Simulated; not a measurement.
# BaCdBO3F (built on the sites of a database entry of BaZnBO3F): phonon inputs changed, part 3 of 3

Wanted: the effect of changed and faulty phonon settings on BaCdBO3F (built on the sites of a database entry of BaZnBO3F).

DFT PBEsol, scalar-relativistic, plane waves, PAW.

So far, highest frequency on the path or at a solved wavevector (cm⁻¹): step 3 (the dispersion) 1307.

The structure was built from a prototype and need not be the compound's stable phase.

## (4) Test: looser force threshold

The change under test: looser force threshold. Small displacements give small forces, which a loose threshold can swamp. Against the base run the input also has finite displacements, to which this key belongs, in place of linear response, in the unit cell, no typed dielectric and Born tensors and a cap on SCF iterations.

Input file input.yaml:

```yaml
crystal:
  lattice:
    - [5.188433932, 0.0, 0.0]
    - [-2.594216966, 4.493315591, 0.0]
    - [0.0, 0.0, 4.4187726628]
  atoms:
    - { symbol: Ba, position: [0.0, 0.0, 0.0] }
    - { symbol: Cd, position: [0.3333333333, 0.6666666667, 0.5] }
    - { symbol: B, position: [0.6666666667, 0.3333333333, 0.5] }
    - { symbol: O, position: [0.3722092563, 0.2641726768, 0.5] }
    - { symbol: O, position: [0.8919634205, 0.6277907437, 0.5] }
    - { symbol: O, position: [0.7358273232, 0.1080365795, 0.5] }
    - { symbol: F, position: [0.3333333333, 0.6666666667, 0.0] }
kpoints:
  mp_grid: { grid: [6, 6, 4] }
hamiltonian:
  xc: pbesol
scf:
  occupations: { method: fixed }
  max_iter: 90
output:
  eigenvalues: true
phonons:
  method: fd
  supercell: [1, 1, 1]
  dr2_threshold: 0.0001
  amplitude: 0.002
```

Run with:

```console
dft run input.yaml --threads 8 --pin off --max-ram 14336MiB --backend cpu --events-out ev --progress --plain --runs-dir out
```

Numbers of over 12 decimals in the logs are rounded to 6 here.

What it wrote:

```text
Warning: phonons.dr2_threshold = 1e-4 eV is looser than this run's default, which is 1e-7 eV or tighter. The error in the forces grows as the threshold's square root, so leave the key out unless less accurate forces are enough
[...]
Crystal: 7 atoms, lattice volume = 103.016 Å³
Basis set: ecut = 420 eV, 2025 PW (Γ), exchange–correlation on 72×72×60 points (8 copies of the dense FFT grid, shifted against one another)
Bands: 36, of which v1, the nominal top of the filled ones, is band 29 counted from 1 (28 counted from 0)
Symmetry: 6 space group operations
k-points: 24 of 144 (time reversal used)
[...]
SCF iter   1: F=—  HF=-16689.264051 eV  |F-HF|=—  |Δ(HF+E_count)|=         —  Δρ=1.29e-2  dr2=1.30e-1  ethr=1.77e-3  ⟨swp⟩=5.0  Hψ=3113  notcnv=0  defer=117
[...]
SCF iter   6: F=-16689.228687 eV  HF=-16689.228689 eV  |F-HF|=1.47e-6  |Δ(HF+E_count)|=   1.43e-5  Δρ=7.08e-5  dr2=3.83e-6  ethr=1.34e-8  ⟨swp⟩=13.5  Hψ=6970  notcnv=0
SCF 1 converged in 6 iterations: F = -16689.228687 eV  dr2 = 3.83e-6
[...]
Symmetry: 2 space group operations
k-points: 60 of 144 (time reversal used)
[...]
iter 1 solved again at ethr=3.21e-8 eV; its pass at ethr=3.10e-3 eV (dr2=1.86e-5 eV) is discarded
[...]
SCF iter   3: F=-16689.228683 eV  HF=-16689.228683 eV  |F-HF|=6.00e-7  |Δ(HF+E_count)|=   7.91e-7  Δρ=3.12e-5  dr2=1.52e-6  ethr=9.20e-9  ⟨swp⟩=4.0  Hψ=9326  notcnv=0
SCF 2 converged in 3 iterations: F = -16689.228683 eV  dr2 = 1.52e-6
[...]
SCF iter   3: F=-16689.228683 eV  HF=-16689.228682 eV  |F-HF|=1.15e-6  |Δ(HF+E_count)|=   6.11e-7  Δρ=1.82e-5  dr2=7.46e-7  ethr=3.25e-9  ⟨swp⟩=3.8  Hψ=9249  notcnv=0
SCF 3 converged in 3 iterations: F = -16689.228683 eV  dr2 = 7.46e-7
Symmetry: 3 space group operations
k-points: 30 of 144 (time reversal used)
[...]
SCF iter   3: F=-16689.228684 eV  HF=-16689.228684 eV  |F-HF|=2.84e-7  |Δ(HF+E_count)|=   4.78e-7  Δρ=2.86e-5  dr2=9.84e-7  ethr=6.87e-9  ⟨swp⟩=3.7  Hψ=4702  notcnv=0
SCF 4 converged in 3 iterations: F = -16689.228684 eV  dr2 = 9.84e-7
[...]
SCF iter   3: F=-16689.228689 eV  HF=-16689.228689 eV  |F-HF|=5.57e-7  |Δ(HF+E_count)|=   1.22e-6  Δρ=4.10e-5  dr2=1.11e-6  ethr=9.63e-9  ⟨swp⟩=3.8  Hψ=9376  notcnv=0
SCF 5 converged in 3 iterations: F = -16689.228689 eV  dr2 = 1.11e-6
[...]
SCF iter   3: F=-16689.228689 eV  HF=-16689.228688 eV  |F-HF|=1.30e-6  |Δ(HF+E_count)|=   7.56e-7  Δρ=1.78e-5  dr2=6.22e-7  ethr=2.60e-9  ⟨swp⟩=3.8  Hψ=9230  notcnv=0
SCF 6 converged in 3 iterations: F = -16689.228689 eV  dr2 = 6.22e-7
[...]
SCF iter   3: F=-16689.228666 eV  HF=-16689.228667 eV  |F-HF|=6.50e-7  |Δ(HF+E_count)|=   1.28e-6  Δρ=4.41e-5  dr2=1.20e-6  ethr=1.05e-8  ⟨swp⟩=5.0  Hψ=4544  notcnv=0
SCF 7 converged in 3 iterations: F = -16689.228666 eV  dr2 = 1.20e-6
[...]
SCF iter   1: F=—  HF=-16689.228931 eV  |F-HF|=—  |Δ(HF+E_count)|=         —  Δρ=2.41e-4  dr2=5.14e-5  ethr=1.47e-8  ⟨swp⟩=3.0  Hψ=9884  notcnv=0  defer=105
eigensolver tolerance schedule calibrated: the retry pair's looser diagonalisation under-reported the residual by θ = 0.83 (0.16/decade); ethr = c·dr2/N_el runs at the constant in force after the calibration composes with the one it found (an armed cap, an earlier calibration), c = 4.1e-2
[...]
SCF iter   3: F=-16689.228672 eV  HF=-16689.228673 eV  |F-HF|=2.07e-7  |Δ(HF+E_count)|=   1.49e-6  Δρ=3.99e-5  dr2=9.01e-7  ethr=5.25e-9  ⟨swp⟩=4.0  Hψ=10024  notcnv=0
SCF 8 converged in 3 iterations: F = -16689.228672 eV  dr2 = 9.01e-7
[...]
SCF iter   3: F=-16689.228673 eV  HF=-16689.228671 eV  |F-HF|=1.30e-6  |Δ(HF+E_count)|=   7.62e-7  Δρ=1.83e-5  dr2=6.10e-7  ethr=2.60e-9  ⟨swp⟩=3.8  Hψ=9231  notcnv=0
SCF 9 converged in 3 iterations: F = -16689.228673 eV  dr2 = 6.10e-7
[...]
SCF iter   3: F=-16689.228667 eV  HF=-16689.228667 eV  |F-HF|=1.85e-7  |Δ(HF+E_count)|=   1.30e-6  Δρ=3.89e-5  dr2=8.56e-7  ethr=4.94e-9  ⟨swp⟩=3.8  Hψ=4896  notcnv=0
SCF 10 converged in 3 iterations: F = -16689.228667 eV  dr2 = 8.56e-7
[...]
SCF iter   3: F=-16689.228598 eV  HF=-16689.228598 eV  |F-HF|=2.55e-7  |Δ(HF+E_count)|=   1.26e-6  Δρ=5.19e-5  dr2=1.97e-6  ethr=1.37e-8  ⟨swp⟩=5.2  Hψ=8557  notcnv=0
SCF 11 converged in 3 iterations: F = -16689.228598 eV  dr2 = 1.97e-6
[...]
SCF iter   3: F=-16689.228598 eV  HF=-16689.228596 eV  |F-HF|=1.05e-6  |Δ(HF+E_count)|=   5.16e-7  Δρ=2.27e-5  dr2=8.14e-7  ethr=3.80e-9  ⟨swp⟩=3.9  Hψ=9316  notcnv=0
SCF 12 converged in 3 iterations: F = -16689.228598 eV  dr2 = 8.14e-7
[...]
SCF iter   3: F=-16689.228657 eV  HF=-16689.228656 eV  |F-HF|=5.55e-7  |Δ(HF+E_count)|=   6.61e-7  Δρ=3.17e-5  dr2=5.76e-7  ethr=3.15e-9  ⟨swp⟩=3.9  Hψ=4218  notcnv=0
SCF 13 converged in 3 iterations: F = -16689.228657 eV  dr2 = 5.76e-7
[...]
SCF iter   3: F=-16689.228619 eV  HF=-16689.228619 eV  |F-HF|=1.00e-7  |Δ(HF+E_count)|=   2.88e-7  Δρ=3.94e-5  dr2=1.10e-6  ethr=8.44e-9  ⟨swp⟩=3.9  Hψ=9453  notcnv=0
SCF 14 converged in 3 iterations: F = -16689.228619 eV  dr2 = 1.10e-6
[...]
SCF iter   3: F=-16689.228620 eV  HF=-16689.228619 eV  |F-HF|=1.15e-6  |Δ(HF+E_count)|=   5.52e-7  Δρ=1.91e-5  dr2=6.07e-7  ethr=3.04e-9  ⟨swp⟩=3.8  Hψ=9290  notcnv=0
SCF 15 converged in 3 iterations: F = -16689.228620 eV  dr2 = 6.07e-7
Symmetry: 1 space group operations
k-points: 76 of 144 (time reversal used)
[...]
SCF iter   3: F=-16689.228674 eV  HF=-16689.228674 eV  |F-HF|=2.61e-7  |Δ(HF+E_count)|=   1.90e-7  Δρ=2.72e-5  dr2=7.35e-7  ethr=3.71e-9  ⟨swp⟩=3.7  Hψ=11133  notcnv=0
SCF 16 converged in 3 iterations: F = -16689.228674 eV  dr2 = 7.35e-7
[...]
SCF iter   3: F=-16689.228673 eV  HF=-16689.228672 eV  |F-HF|=1.15e-6  |Δ(HF+E_count)|=   5.24e-7  Δρ=1.82e-5  dr2=5.74e-7  ethr=2.94e-9  ⟨swp⟩=3.8  Hψ=11798  notcnv=0
SCF 17 converged in 3 iterations: F = -16689.228673 eV  dr2 = 5.74e-7
SCF converged after 6 iterations
Free energy (F): -16689.228687 eV
[...]
Internal energy: -16689.228687 eV  (E = F + TS)
E sigma→0 (E₀):  -16689.228687 eV
Fermi energy:    7.003116 eV
[...]
--- Forces (eV/Å), atoms counted from 1 ---
  atom   1  Ba     0.00000000    -0.00000000     0.00000000
  atom   2  Cd    -0.00000000    -0.00000000     0.00000000
  atom   3  B      0.00000000    -0.00000000     0.00000000
  atom   4  O     -0.00104120     0.00029596     0.00000000
  atom   5  O      0.00077691     0.00075373     0.00000000
  atom   6  O      0.00026430    -0.00104969     0.00000000
  atom   7  F      0.00000000     0.00000000     0.00000000
  max |Σ_I F_I| component: 4.97e-17 eV/Å
--- Band table (eV; the first three rows and the last of 24) ---
  k-point 0: bands = [... 25 lower, 5.6478, 5.9221, 6.2076, 6.2076, 9.7624, 12.6720, 13.4940, 13.4940, ... 3 higher]
  k-point 1: bands = [... 25 lower, 5.8498, 6.1756, 6.1756, 6.4786, 10.5733, 12.5875, 13.5647, 13.5647, ... 3 higher]
  k-point 2: bands = [... 25 lower, 6.0530, 6.1161, 6.1161, 6.9937, 12.0049, 12.1629, 13.8073, 13.8073, ... 3 higher]
  k-point 23: bands = [... 25 lower, 5.7404, 5.8862, 6.1335, 6.8407, 12.6496, 12.8168, 13.0548, 13.2230, ... 3 higher]
--- Phonons: 16 displaced members + reference (amplitude 0.002 Å, Σ member SCF iterations 48) ---
  symmetry images taken by strict's conditions (phonons.symmetry_images: auto; settled by no image being taken that strict refuses)
  ASR residual: 6.502e-1 → 0.000e0 eV/Å²; symmetrization residual: 8.686e-2 eV/Å²
  largest component of a force at the reference: 1.0e-3 eV/Å
  ASR residual per site (eV/Å²): 6.50e-1 1.14e-1 1.86e-1 8.76e-2 8.76e-2 8.76e-2 2.81e-1
[...]
zero-point energy: 0.468615 eV/cell   skipped modes (ω ≤ 0): 3   left out of the sums: 5.21e-5 of the cell's modes: C_V's classical limit lies that fraction below 3 k_B per atom; for a crystal, a wire or a layer, F and S can be off by more, and a phonons.interpolated_qmesh denser along its periods is the remedy for the sampling
```

Wall time 15 s (8 threads of Intel Xeon 6975P-C (Granite Rapids), shared host); peak memory 0.68 GiB; 1.8 min of CPU time.

The run finished. A setting was moved off its sound value on purpose, so it serves as a test and not as the result.

The fault put into the input: a force threshold too loose for the displacement.

## (5) Test: listed wavevectors

The change under test: listed wavevectors. Wavevectors can be solved one by one, with no interpolation. Against the base run the input also has no typed dielectric and Born tensors.

Edit input.yaml of step 4 so:

```diff
@@ -19,3 +19,2 @@
   occupations: { method: fixed }
-  max_iter: 90
 output:
@@ -23,5 +22,3 @@
 phonons:
-  method: fd
-  supercell: [1, 1, 1]
-  dr2_threshold: 0.0001
-  amplitude: 0.002
+  method: dfpt
+  qpoints: [[0.5, 0, 0], [0.5, 0.5, 0], [0.25, 0, 0]]
```

What it wrote:

```text
Warning: the 6x6x4 k mesh does not hold 1 of the 3 requested q, among them q = (0.25, 0, 0) of phonons.qpoints (the mesh's divisions times q: (1.5, 0, 0)), which it misses. Where each spin channel of the converged state fills one whole number of bands, its own, at every k and k + q (a gapped crystal under scf.occupations.method: fixed, without spin polarisation, is such a state), the run solves such a q all the same, [...]
[...]
Crystal: 7 atoms, lattice volume = 103.016 Å³
Basis set: ecut = 420 eV (smoothed over ±3.0 %; plane waves to 437.0 eV, density to 1747.9 eV), 2181 PW (Γ), exchange–correlation on 72×72×64 points (8 copies of the dense FFT grid, shifted against one another)
Bands: 36, of which v1, the nominal top of the filled ones, is band 29 counted from 1 (28 counted from 0)
Symmetry: 6 space group operations
k-points: 24 of 144 (time reversal used)
[...]
SCF iter   1: F=—  HF=-16689.264166 eV  |F-HF|=—  |Δ(HF+E_count)|=         —  Δρ=1.33e-2  dr2=1.39e-1  ethr=1.77e-3  ⟨swp⟩=5.0  Hψ=3441  notcnv=0  defer=117
[...]
SCF iter  11: F=-16689.228149 eV  HF=-16689.228149 eV  |F-HF|=3.64e-12  |Δ(HF+E_count)|=  1.06e-10  Δρ=8.87e-8  dr2=7.02e-12  ethr=1.00e-12  ⟨swp⟩=15.3  Hψ=6670  notcnv=0
SCF 1 converged in 11 iterations: F = -16689.228149 eV  dr2 = 7.02e-12
[...]
phonons.qpoints, q = [0.25, 0, 0]: solved on the whole k mesh, with every displacement of the atoms that it solves, because it does not carry the k mesh onto itself
[...]
SCF converged after 11 iterations
Free energy (F): -16689.228149 eV
[...]
Internal energy: -16689.228149 eV  (E = F + TS)
E sigma→0 (E₀):  -16689.228149 eV
Fermi energy:    7.002871 eV
[...]
--- Band table (eV; the first three rows and the last of 24) ---
  k-point 0: bands = [... 25 lower, 5.6474, 5.9219, 6.2074, 6.2074, 9.7630, 12.6733, 13.4943, 13.4943, ... 3 higher]
  k-point 1: bands = [... 25 lower, 5.8493, 6.1752, 6.1752, 6.4785, 10.5738, 12.5886, 13.5649, 13.5649, ... 3 higher]
  k-point 2: bands = [... 25 lower, 6.0526, 6.1157, 6.1157, 6.9939, 12.0061, 12.1634, 13.8075, 13.8075, ... 3 higher]
  k-point 23: bands = [... 25 lower, 5.7399, 5.8858, 6.1342, 6.8402, 12.6509, 12.8168, 13.0546, 13.2231, ... 3 higher]
--- Phonons (DFPT): 2 translations of the crystal for the acoustic sum rule + reference (Σ response iterations 7, closed at dr2 ≤ 1.8e-15 eV/Å²) ---
  ASR residual per site (eV/Å²): 1.04e-5 3.03e-4 3.34e-6 5.69e-5 5.70e-5 5.63e-5 4.55e-4
  list q = 0 in phonons.qpoints for the zone centre's modes and force constants
--- Phonons (arbitrary-q DFPT): 3 explicit q-points ---
  q = [0.5, 0, 0] (21 solved perturbations on 60 of 144 k-point pairs; hermiticity 1.53e-5, symmetrization 7.66e-6): 14.82 52.79 56.44 74.63 78.31 78.33 104.48 142.57 148.52 155.05 168.19 265.97 305.00 328.92 430.50 591.61 606.95 713.25 901.67 1241.58 1295.80
[...]
q = [0.25, 0, 0] (21 solved perturbations on 144 of 144 k-point pairs, because it does not carry the k mesh onto itself; hermiticity 5.28e-8, symmetrization 7.03e-8): 16.34 34.58 55.21 65.57 89.96 95.07 104.00 125.48 146.24 154.07 163.30 255.40 298.62 340.75 430.21 597.64 606.58 713.12 902.49 1232.74 1302.12
[...]
```

The job ended after 3.1 min (8 threads; peak memory 1.8 GiB).

This step gave:

```
sum-rule residual before enforcement : 4.55e-4 eV/Å²
```

Frequencies (cm⁻¹) solved at each listed wavevector; negative means imaginary. Points related by symmetry give equal rows. Frequencies by wavevector, by row:

| q in reciprocal lattice units | mode 1 | mode 2 | mode 3 | mode 4 | mode 19 | mode 20 | mode 21 |
| --- | --- | --- | --- | --- | --- | --- | --- |
| 0.5 0 0 | 14.8 | 52.8 | 56.4 | 74.6 | 901.7 | 1242 | 1296 |
| 0.5 0.5 0 | 14.8 | 52.8 | 56.4 | 74.6 | 901.7 | 1242 | 1296 |
| 0.25 0 0 | 16.3 | 34.6 | 55.2 | 65.6 | 902.5 | 1233 | 1302 |

Solved one by one, the lowest modes are 14.8 cm⁻¹ at q = (0.5, 0, 0), 14.8 cm⁻¹ at q = (0.5, 0.5, 0) and 16.3 cm⁻¹ at q = (0.25, 0, 0).

## (6) Summary of results

* highest optical mode at the zone centre (no LO-TO term), base: 1225 cm⁻¹
* lowest optical zone-centre mode, base: 54.7 cm⁻¹

**Reading.** With finite displacements and looser force threshold in place of linear response, the modes at Γ move by up to 11.7 cm⁻¹, and the result is not to be trusted. Solved one by one, the lowest modes are 14.8 cm⁻¹ at q = (0.5, 0, 0), 14.8 cm⁻¹ at q = (0.5, 0.5, 0) and 16.3 cm⁻¹ at q = (0.25, 0, 0). The base run itself has imaginary modes: it ran to its end, but the structure is not a minimum. The q mesh stands for a supercell only 8.8 Å across, so branches between the solved wavevectors are rough. The program warns that the interpolation holds no quadrupole term, so branches close to Γ can be off in this crystal. Spin-orbit coupling is left out, which can matter for the heavy elements here. The starting cell was built on a prototype and not taken from a measurement, so the phase need not exist. These are harmonic frequencies at zero temperature: anharmonic shifts, linewidths and thermal expansion are left out.

[Logs are printed without paths, hosts, clocks, repeated set-up lines and the standing remarks that a program may print on its own settings, such as how far it seeks lower states.]

[Hosts, paths, dates, database ids (printed as entryN), source tags and the programs' standing remarks are cut or masked in the printed files.]
